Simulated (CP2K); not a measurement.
Consider 2-carboxyfuran at its PBE geometry (Å).

```xyz
12

O     2.2506   -0.7209    1.3800
C     1.7146   -0.2362    0.3970
O     2.4276    0.2546   -0.6689
C     0.2797   -0.0930    0.1742
C    -0.4609    0.4167   -0.8674
C    -1.8279    0.2834   -0.4952
C    -1.8280   -0.2981    0.7472
O    -0.5546   -0.5368    1.1766
H     3.3657    0.1197   -0.4229
H    -0.0548    0.8300   -1.7835
H    -2.6993    0.5784   -1.0686
H    -2.6128   -0.5978    1.4314
```

Method: CP2K XAS_TDP, all-electron GAPW, PBEh(45%), aug-cc-pVDZ, TDA, GW2X-corrected core level, no relativity.

Question: Where do the C K-edge lines lie, and how strong are they?

Leading lines: C2 290.02 eV, C4 288.09 eV, C5 287.11 eV, C6 288.06 eV and C7 288.17 eV. The leading line of an atom is its first one with 35 % of the strongest within 2.5 eV of its lowest line over the strength cut. Core ionisation energies at this level: C5 292.72, C6 292.57, C7 293.94, C2 296.66 and C4 293.58 eV.

The first six lines of each atom with a strength over 0.0015:

| atom | energy (eV) | states | strength, one atom | above the computed threshold |
| --- | --- | --- | --- | --- |
| C2 (bonded to C and 2 O) | 290.02 | 1 | 0.0642 |  |
|  | 294.77 | 1 | 0.0037 |  |
|  | 294.95 | 1 | 0.0151 |  |
|  | 296.12 | 1 | 0.0018 |  |
|  | 296.17 | 1 | 0.0021 |  |
|  | 296.51 | 1 | 0.0149 |  |
| C4 (bonded to 2 C and O) | 288.09 | 1 | 0.0311 |  |
|  | 291.66 | 1 | 0.0191 |  |
|  | 291.88 | 1 | 0.0165 |  |
|  | 292.32 | 1 | 0.0126 |  |
|  | 292.39 | 1 | 0.0116 |  |
|  | 292.71 | 1 | 0.0073 |  |
| C5 (bonded to 2 C and H) | 287.11 | 1 | 0.0461 |  |
|  | 290.51 | 1 | 0.0070 |  |
|  | 290.78 | 1 | 0.0089 |  |
|  | 291.83 | 1 | 0.0029 |  |
|  | 292.27 | 1 | 0.0017 |  |
|  | 292.34 | 1 | 0.0027 |  |
| C6 (bonded to 2 C and H) | 288.06 | 1 | 0.0377 |  |
|  | 289.06 | 1 | 0.0157 |  |
|  | 290.48 | 1 | 0.0104 |  |
|  | 291.64 | 1 | 0.0023 |  |
|  | 292.06 | 1 | 0.0023 |  |
|  | 292.23 | 1 | 0.0026 |  |
| C7 (bonded to C, O and H) | 288.17 | 1 | 0.0524 |  |
|  | 291.74 | 1 | 0.0052 |  |
|  | 291.85 | 1 | 0.0161 |  |
|  | 292.59 | 1 | 0.0141 |  |
|  | 292.89 | 1 | 0.0056 |  |
|  | 293.27 | 1 | 0.0026 |  |

Lines are vertical, at one geometry, with no vibrational structure. GW2X ionisation energies and lines can be off by 1 to 2 eV either way, and a good line position may hide errors that cancel. These values hold no scalar relativity, about 0.1 eV for C 1s. Rydberg lines, and the discretised continuum above threshold, depend on the basis and the box.

Measured cost: 54 s on 2 threads of Arm Neoverse V2, shared host (CP2K, core-level spectrum, PBEh(45%), all-electron, C5H4O3, 12 atoms, basis aug-cc-pVDZ).

[Banner, clock and machine lines of the logs are left out without a mark of their own.]

[Logs are printed without paths, hosts, clocks, repeated set-up lines and the standing remarks that a program may print on its own settings, such as how far it seeks lower states.]

[Hosts, paths, dates, database ids (printed as entryN), source tags and the programs' standing remarks are cut or masked in the printed files.]
